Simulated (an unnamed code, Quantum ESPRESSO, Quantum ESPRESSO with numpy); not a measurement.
# CsH (invented, zincblende type): band edges in two programs, part 2 of 4

How far can the band-edge numbers of CsH (invented, zincblende type) be trusted? Compute them twice, with different programs.

Quantum ESPRESSO 7.5 and the unnamed code; DFT PBE, scalar-relativistic, plane waves, GBRV ultrasoft pseudopotentials (the session's first sound run).

So far. Step 2 (Ground state, Quantum ESPRESSO): At this level the gap is 2.88 eV on the k-mesh of the self-consistent run, which can miss the band edges.

## 3. Bands over the whole zone, Quantum ESPRESSO

Transport needs the bands over the whole zone. They are solved at fixed density on 16×16×16 points, with empty bands.

Contents of nscf.in:

```
&control
  verbosity = 'high'
   calculation = 'nscf'
   prefix = 'x'
   outdir = './tmp'
   pseudo_dir = './pseudo'
/
&system
  nbnd = 13
   ibrav = 0
   nat = 2
   ntyp = 2
   ecutwfc = 40.0
   ecutrho = 240.0
   occupations = 'fixed'
/
&electrons
  diago_full_acc = .true.
  diago_thr_init = 1.0d-9
   conv_thr = 1.0d-12
   mixing_beta = 0.7
   electron_maxstep = 100
/
ATOMIC_SPECIES
 Cs    132.9055  Cs.upf
 H       1.0080  H.upf
CELL_PARAMETERS angstrom
     0.000000000    3.497397160    3.497397160
     3.497397160    0.000000000    3.497397160
     3.497397160    3.497397160    0.000000000
ATOMIC_POSITIONS crystal
 Cs     0.000000000   0.000000000   0.000000000
 H      0.250000000   0.250000000   0.250000000
K_POINTS automatic
 16 16 16 0 0 0
```

Launch:

```
OMP_NUM_THREADS=1 mpirun -n 4 pw.x -nk 4 -in nscf.in > nscf.out
```

The program printed:

```text
[banner, memory and clock lines left out]
Program PWSCF v.7.5

     Atomic positions and unit cell read from directory:
     ./tmp/x.save/

     Message from routine setup:
     using ibrav=0 with symmetry is DISCOURAGED, use correct ibrav instead

     G-vector sticks info

     bravais-lattice index     =            0
     lattice parameter (alat)  =       9.3467  a.u.
     unit-cell volume          =     577.3796 (a.u.)^3
     number of atoms/cell      =            2
     number of atomic types    =            2
     number of electrons       =        10.00
     number of Kohn-Sham states=           13
     kinetic-energy cutoff     =      40.0000  Ry
     charge density cutoff     =     240.0000  Ry
     Exchange-correlation=  SLA  PW   PBX  PBC
                           (   1   4   3   4   0   0   0)

     celldm(1)=   9.346711  celldm(2)=   0.000000  celldm(3)=   0.000000
     celldm(4)=   0.000000  celldm(5)=   0.000000  celldm(6)=   0.000000

     crystal axes: (cart. coord. in units of alat)
               a(1) = (   0.000000   0.707107   0.707107 )
               a(2) = (   0.707107   0.000000   0.707107 )
               a(3) = (   0.707107   0.707107   0.000000 )

     reciprocal axes: (cart. coord. in units 2 pi/alat)
               b(1) = ( -0.707107  0.707107  0.707107 )
               b(2) = (  0.707107 -0.707107  0.707107 )
               b(3) = (  0.707107  0.707107 -0.707107 )

     PseudoPot. # 1 for Cs read from file:
     ./pseudo/Cs.upf
     Pseudo is Ultrasoft + core correction, Zval =  9.0
     Using radial grid of  905 points,  6 beta functions with:
                l(1) =   0
                l(2) =   0
                l(3) =   1
                l(4) =   1
                l(5) =   2
                l(6) =   2
     Q(r) pseudized with  6 coefficients,  rinner =    1.500   1.500   1.500
                                                       1.500   1.500

     PseudoPot. # 2 for H  read from file:
     ./pseudo/H.upf
     Pseudo is Ultrasoft, Zval =  1.0
     Using radial grid of  615 points,  2 beta functions with:
                l(1) =   0
                l(2) =   0
     Q(r) pseudized with  8 coefficients,  rinner =    0.700

     atomic species   valence    mass     pseudopotential
     Cs                9.00   132.90550     Cs( 1.00)
     H                 1.00     1.00800     H ( 1.00)

     24 Sym. Ops. (no inversion) found

   Cartesian axes

     site n.     atom                  positions (alat units)
         1        Cs     tau(   1) = (   0.0000000   0.0000000   0.0000000  )
         2        H      tau(   2) = (   0.3535534   0.3535534   0.3535534  )

   Crystallographic axes

     site n.     atom                  positions (cryst. coord.)
         1        Cs     tau(   1) = (  0.0000000  0.0000000  0.0000000  )
         2        H      tau(   2) = (  0.2500000  0.2500000  0.2500000  )

     number of k points=   145
                       cart. coord. in units 2pi/alat
        k(    1) = (   0.0000000   0.0000000   0.0000000), wk =   0.0004883
        k(    2) = (   0.0441942   0.0441942  -0.0441942), wk =   0.0039062
        k(    3) = (   0.0883883   0.0883883  -0.0883883), wk =   0.0039062
        k(    4) = (   0.1325825   0.1325825  -0.1325825), wk =   0.0039062
        k(    5) = (   0.1767767   0.1767767  -0.1767767), wk =   0.0039062
        k(    6) = (   0.2209709   0.2209709  -0.2209709), wk =   0.0039062
        [...]

                       cryst. coord.
        k(    1) = (   0.0000000   0.0000000   0.0000000), wk =   0.0004883
        k(    2) = (   0.0000000   0.0000000   0.0625000), wk =   0.0039062
        k(    3) = (   0.0000000   0.0000000   0.1250000), wk =   0.0039062
        k(    4) = (  -0.0000000  -0.0000000   0.1875000), wk =   0.0039062
        k(    5) = (   0.0000000   0.0000000   0.2500000), wk =   0.0039062
        k(    6) = (   0.0000000   0.0000000   0.3125000), wk =   0.0039062
        [...]

     Dense  grid:    36085 G-vectors     FFT dimensions: (  48,  48,  48)

     Smooth grid:    19795 G-vectors     FFT dimensions: (  40,  40,  40)

     The potential is recalculated from file :
     ./tmp/x.save/charge-density

     Starting wfcs are   14 randomized atomic wfcs

     Band Structure Calculation
     Davidson diagonalization with overlap

     Computing kpt #:     1  of    37 on this pool

     Computing kpt #:     2  of    37 on this pool

     Computing kpt #:     3  of    37 on this pool

     Computing kpt #:     4  of    37 on this pool

     Computing kpt #:     5  of    37 on this pool

     Computing kpt #:     6  of    37 on this pool

     Computing kpt #:     7  of    37 on this pool

     Computing kpt #:     8  of    37 on this pool

     Computing kpt #:     9  of    37 on this pool

     Computing kpt #:    10  of    37 on this pool

     Computing kpt #:    11  of    37 on this pool

     Computing kpt #:    12  of    37 on this pool

     Computing kpt #:    13  of    37 on this pool

     Computing kpt #:    14  of    37 on this pool

     Computing kpt #:    15  of    37 on this pool

     Computing kpt #:    16  of    37 on this pool

[...]
Computing kpt #:    30  of    37 on this pool

     Computing kpt #:    31  of    37 on this pool

     Computing kpt #:    32  of    37 on this pool

     Computing kpt #:    33  of    37 on this pool

     Computing kpt #:    34  of    37 on this pool

     Computing kpt #:    35  of    37 on this pool

     Computing kpt #:    36  of    37 on this pool

     Computing kpt #:    37  of    37 on this pool

     ethr =  1.00E-09,  avg # of iterations = 59.0

     End of band structure calculation

          k = 0.0000 0.0000 0.0000 (  2445 PWs)   bands (ev):

   -19.7003  -6.3744  -6.3744  -6.3744   0.3698   5.5807   6.5067   6.5067
     6.5067   8.0580   8.0580  11.0972  11.0972

          k = 0.0442 0.0442-0.0442 (  2451 PWs)   bands (ev):

   -19.6993  -6.3908  -6.3763  -6.3763   0.4064   5.4077   6.5342   6.5342
     6.7365   8.0050   8.0050  10.8703  11.2361

          k = 0.0884 0.0884-0.0884 (  2493 PWs)   bands (ev):

   -19.6966  -6.4366  -6.3815  -6.3815   0.5083   5.1235   6.6036   6.6036
     7.1734   7.8924   7.8924  10.5318  11.6171

          k = 0.1326 0.1326-0.1326 (  2487 PWs)   bands (ev):

   -19.6925  -6.5032  -6.3892  -6.3892   0.6543   4.8998   6.6709   6.6709
     7.5866   7.8259   7.8259  10.3427  12.1714

     [... levels at further points cut ...]
          k =-0.7071 0.3536 0.0000 (  2468 PWs)   bands (ev):

   -19.6666  -6.6595  -6.6050  -6.5072   1.4281   4.9685   5.6869   6.5583
     9.1999   9.3837   9.3876   9.5343  11.2019

     highest occupied, lowest unoccupied level (ev):     1.4281    4.3019

     XML data file, pseudopotentials, collected wavefunctions
```

This step gave:

```
gap on the band mesh : 2.874 eV
```

## 4. Effective masses, Quantum ESPRESSO

The curvature is taken from levels at small steps around each extremum, in 13 directions and at two step lengths.

bands.in, as its differences from nscf.in of step 3:

```diff
@@ -2,3 +2,3 @@
   verbosity = 'high'
-   calculation = 'nscf'
+   calculation = 'bands'
    prefix = 'x'
@@ -33,3 +33,12 @@
  H      0.250000000   0.250000000   0.250000000
-K_POINTS automatic
- 16 16 16 0 0 0
+K_POINTS crystal
+ 106
+   0.000000000 -0.500000000 -0.500000000 1
+   0.000000000 -0.477734878 -0.477734878 1
+   0.022265122 -0.500000000 -0.477734878 1
+   0.022265122 -0.477734878 -0.500000000 1
+   0.015743819 -0.484256181 -0.468512363 1
+  -0.015743819 -0.484256181 -0.500000000 1
+   0.015743819 -0.468512363 -0.484256181 1
+  -0.015743819 -0.500000000 -0.484256181 1
+      [... 98 more points cut here ...]
```

Launch:

```
OMP_NUM_THREADS=1 mpirun -n 4 pw.x -nk 4 -in bands.in > bands.out
```

The program printed:

```text
[banner, memory and clock lines left out]
Program PWSCF v.7.5

     Atomic positions and unit cell read from directory:
     ./tmp/x.save/

     Message from routine setup:
     using ibrav=0 with symmetry is DISCOURAGED, use correct ibrav instead

     G-vector sticks info

     bravais-lattice index     =            0
     lattice parameter (alat)  =       9.3467  a.u.
     unit-cell volume          =     577.3796 (a.u.)^3
     number of atoms/cell      =            2
     number of atomic types    =            2
     number of electrons       =        10.00
     number of Kohn-Sham states=           13
     kinetic-energy cutoff     =      40.0000  Ry
     charge density cutoff     =     240.0000  Ry
     Exchange-correlation=  SLA  PW   PBX  PBC
                           (   1   4   3   4   0   0   0)

     celldm(1)=   9.346711  celldm(2)=   0.000000  celldm(3)=   0.000000
     celldm(4)=   0.000000  celldm(5)=   0.000000  celldm(6)=   0.000000

     crystal axes: (cart. coord. in units of alat)
               a(1) = (   0.000000   0.707107   0.707107 )
               a(2) = (   0.707107   0.000000   0.707107 )
               a(3) = (   0.707107   0.707107   0.000000 )

     reciprocal axes: (cart. coord. in units 2 pi/alat)
               b(1) = ( -0.707107  0.707107  0.707107 )
               b(2) = (  0.707107 -0.707107  0.707107 )
               b(3) = (  0.707107  0.707107 -0.707107 )

     PseudoPot. # 1 for Cs read from file:
     ./pseudo/Cs.upf
     Pseudo is Ultrasoft + core correction, Zval =  9.0
     Using radial grid of  905 points,  6 beta functions with:
                l(1) =   0
                l(2) =   0
                l(3) =   1
                l(4) =   1
                l(5) =   2
                l(6) =   2
     Q(r) pseudized with  6 coefficients,  rinner =    1.500   1.500   1.500
                                                       1.500   1.500

     PseudoPot. # 2 for H  read from file:
     ./pseudo/H.upf
     Pseudo is Ultrasoft, Zval =  1.0
     Using radial grid of  615 points,  2 beta functions with:
                l(1) =   0
                l(2) =   0
     Q(r) pseudized with  8 coefficients,  rinner =    0.700

     atomic species   valence    mass     pseudopotential
     Cs                9.00   132.90550     Cs( 1.00)
     H                 1.00     1.00800     H ( 1.00)

     24 Sym. Ops. (no inversion) found

   Cartesian axes

     site n.     atom                  positions (alat units)
         1        Cs     tau(   1) = (   0.0000000   0.0000000   0.0000000  )
         2        H      tau(   2) = (   0.3535534   0.3535534   0.3535534  )

   Crystallographic axes

     site n.     atom                  positions (cryst. coord.)
         1        Cs     tau(   1) = (  0.0000000  0.0000000  0.0000000  )
         2        H      tau(   2) = (  0.2500000  0.2500000  0.2500000  )

     number of k points=   106
                       cart. coord. in units 2pi/alat
        k(    1) = (  -0.7071068   0.0000000   0.0000000), wk =   0.0188679
        k(    2) = (  -0.6756191   0.0000000  -0.0000000), wk =   0.0188679
        k(    3) = (  -0.7071068   0.0314876  -0.0000000), wk =   0.0188679
        k(    4) = (  -0.7071068   0.0000000   0.0314876), wk =   0.0188679
        k(    5) = (  -0.6848417   0.0222651   0.0000000), wk =   0.0188679
        k(    6) = (  -0.6848417  -0.0222651   0.0000000), wk =   0.0188679
        [...]

                       cryst. coord.
        k(    1) = (   0.0000000  -0.5000000  -0.5000000), wk =   0.0188679
        k(    2) = (  -0.0000000  -0.4777349  -0.4777349), wk =   0.0188679
        k(    3) = (   0.0222651  -0.5000000  -0.4777349), wk =   0.0188679
        k(    4) = (   0.0222651  -0.4777349  -0.5000000), wk =   0.0188679
        k(    5) = (   0.0157438  -0.4842562  -0.4685124), wk =   0.0188679
        k(    6) = (  -0.0157438  -0.4842562  -0.5000000), wk =   0.0188679
        [...]

     Dense  grid:    36085 G-vectors     FFT dimensions: (  48,  48,  48)

     Smooth grid:    19795 G-vectors     FFT dimensions: (  40,  40,  40)

     The potential is recalculated from file :
     ./tmp/x.save/charge-density

     Starting wfcs are   14 randomized atomic wfcs

     Band Structure Calculation
     Davidson diagonalization with overlap

     Computing kpt #:     1  of    27 on this pool

     Computing kpt #:     2  of    27 on this pool

     Computing kpt #:     3  of    27 on this pool

     Computing kpt #:     4  of    27 on this pool

     Computing kpt #:     5  of    27 on this pool

     Computing kpt #:     6  of    27 on this pool

     Computing kpt #:     7  of    27 on this pool

     Computing kpt #:     8  of    27 on this pool

     Computing kpt #:     9  of    27 on this pool

     Computing kpt #:    10  of    27 on this pool

     Computing kpt #:    11  of    27 on this pool

     Computing kpt #:    12  of    27 on this pool

     Computing kpt #:    13  of    27 on this pool

     Computing kpt #:    14  of    27 on this pool

     Computing kpt #:    15  of    27 on this pool

     Computing kpt #:    16  of    27 on this pool

[...]
Computing kpt #:    20  of    27 on this pool

     Computing kpt #:    21  of    27 on this pool

     Computing kpt #:    22  of    27 on this pool

     Computing kpt #:    23  of    27 on this pool

     Computing kpt #:    24  of    27 on this pool

     Computing kpt #:    25  of    27 on this pool

     Computing kpt #:    26  of    27 on this pool

     Computing kpt #:    27  of    27 on this pool

     ethr =  1.00E-09,  avg # of iterations = 53.5

     End of band structure calculation

          k =-0.7071 0.0000 0.0000 (  2466 PWs)   bands (ev):

   -19.6666  -6.7556  -6.5021  -6.5021   1.3902   4.3019   5.7610   8.9433
     8.9433   9.1541   9.4325   9.4325   9.8859

          k =-0.6756 0.0000-0.0000 (  2466 PWs)   bands (ev):

   -19.6668  -6.7540  -6.5015  -6.5015   1.3872   4.3038   5.7600   8.8523
     8.8523   9.1461   9.5328   9.5328   9.9009

          k =-0.7071 0.0315-0.0000 (  2460 PWs)   bands (ev):

   -19.6666  -6.7545  -6.5034  -6.5022   1.3909   4.3107   5.7595   8.7716
     8.9474   9.2504   9.4318   9.4378   9.9609

          k =-0.7071 0.0000 0.0315 (  2460 PWs)   bands (ev):

   -19.6666  -6.7545  -6.5034  -6.5022   1.3909   4.3107   5.7595   8.7716
     8.9474   9.2504   9.4318   9.4378   9.9609

     [... levels at further points cut ...]
          k =-0.6707 0.3172-0.0364 (  2471 PWs)   bands (ev):

   -19.6668  -6.6660  -6.5989  -6.5025   1.4215   4.9555   5.6519   6.6661
     8.8855   9.3049   9.4584   9.8409  11.1624

     XML data file, pseudopotentials, collected wavefunctions
```

Numbers from this step:

* gap: 2.874 eV
* least direct gap at the extrema: 2.912 eV

Principal masses from central differences at 0.008 and 0.03 1/Å; none where several bands meet, where no mass tensor could be fitted or where the gap at the point is too small for a parabola; 0.04 and 0.08 1/Å away from Γ, extrapolated to zero step, since the plane-wave count jumps with k. Band extrema:

| band | point | k1 | k2 | k3 | valleys in the zone | degeneracy | E - E_VBM (eV) | direct gap there (eV) | m1 (m_e) | m2 (m_e) | m3 (m_e) | DOS mass of one valley (m_e) | conductivity mass (m_e) | non-parabolicity (1/eV) |
| --- | --- | --- | --- | --- | --- | --- | --- | --- | --- | --- | --- | --- | --- | --- |
| conduction | X | 0 | -0.5 | 0.5 | 3 | 1 | 2.874 | 2.912 | 0.694 | 0.694 | 3.14 | 1.15 | 0.937 | - |
| valence | W | 0.25 | -0.5 | -0.25 | 6 | 1 | 0 | 3.54 | 2.88 | 2.88 | 8.14 | 4.07 | 3.67 | - |

Cartesian directions of the cell. Directional masses, by row:

| band | point | branch from the edge | offset from the edge (eV) | m along 100 (m_e) | m along 010 (m_e) | m along 001 (m_e) | m along 110 (m_e) | m along 101 (m_e) | m along 011 (m_e) | m along 111 (m_e) |
| --- | --- | --- | --- | --- | --- | --- | --- | --- | --- | --- |
| conduction | X | 1 | 0 | 3.14 | 0.694 | 0.694 | 1.14 | 1.14 | 0.694 | 0.937 |
| valence | W | 1 | 0 | 2.88 | 8.14 | 2.88 | 4.26 | 2.88 | 4.26 | 3.67 |

The refined gap is 2.874 eV, 10 meV under the value on the ground-state mesh, which misses an extremum. Spin–orbit coupling is left out, and with these heavy atoms it can move the edges and change the masses.

## 5. Transport from the interpolated bands, Quantum ESPRESSO

Boltzmann transport with one relaxation time: doping only moves the chemical potential, and τ drops out of the Seebeck and Hall coefficients.

This step: DFT PBE, scalar-relativistic, plane waves, GBRV ultrasoft pseudopotentials (Quantum ESPRESSO with numpy post-processing).

This step gave:

```
hole density-of-states mass at 300 K     : 15.7 m_e, all valleys
electron density-of-states mass at 300 K : 2.58 m_e, all valleys; rough where light
gap used                                 : 2.874 eV
```

Mean of the diagonal. Table of Seebeck coefficient by n-type doping:

| n-type doping (cm^-3) | 300 K (μV/K) | 600 K (μV/K) | 900 K (μV/K) |
| --- | --- | --- | --- |
| 1.0e17 | -816 | -909 | -962 |
| 1.0e18 | -617 | -711 | -763 |
| 3.0e18 | -523 | -616 | -668 |
| 1.0e19 | -420 | -512 | -565 |
| 3.0e19 | -327 | -418 | -470 |
| 1.0e20 | -229 | -317 | -368 |
| 3.0e20 | -148 | -227 | -276 |
| 1.0e21 | -78.8 | -138 | -180 |

Mean of the diagonal. Table of Seebeck coefficient by p-type doping:

| p-type doping (cm^-3) | 300 K (μV/K) | 600 K (μV/K) | 900 K (μV/K) |
| --- | --- | --- | --- |
| 1.0e17 | 1018 | 1058 | 1074 |
| 1.0e18 | 819 | 860 | 876 |
| 3.0e18 | 725 | 765 | 781 |
| 1.0e19 | 621 | 661 | 677 |
| 3.0e19 | 526 | 566 | 582 |
| 1.0e20 | 423 | 462 | 478 |
| 3.0e20 | 328 | 367 | 383 |
| 1.0e21 | 224 | 262 | 278 |

Settings: bands on 16×16×16 points, 940 star functions (5 a point), sums on 99×99×99; no shift of the gap.

(Continued in part 3 of 4.)

[Launcher and loader lines and one remark on files are left out of these logs.]

[Logs are printed without paths, hosts, clocks, repeated set-up lines and the standing remarks that a program may print on its own settings, such as how far it seeks lower states.]

[Hosts, paths, dates, database ids (printed as entryN), source tags and the programs' standing remarks are cut or masked in the printed files.]
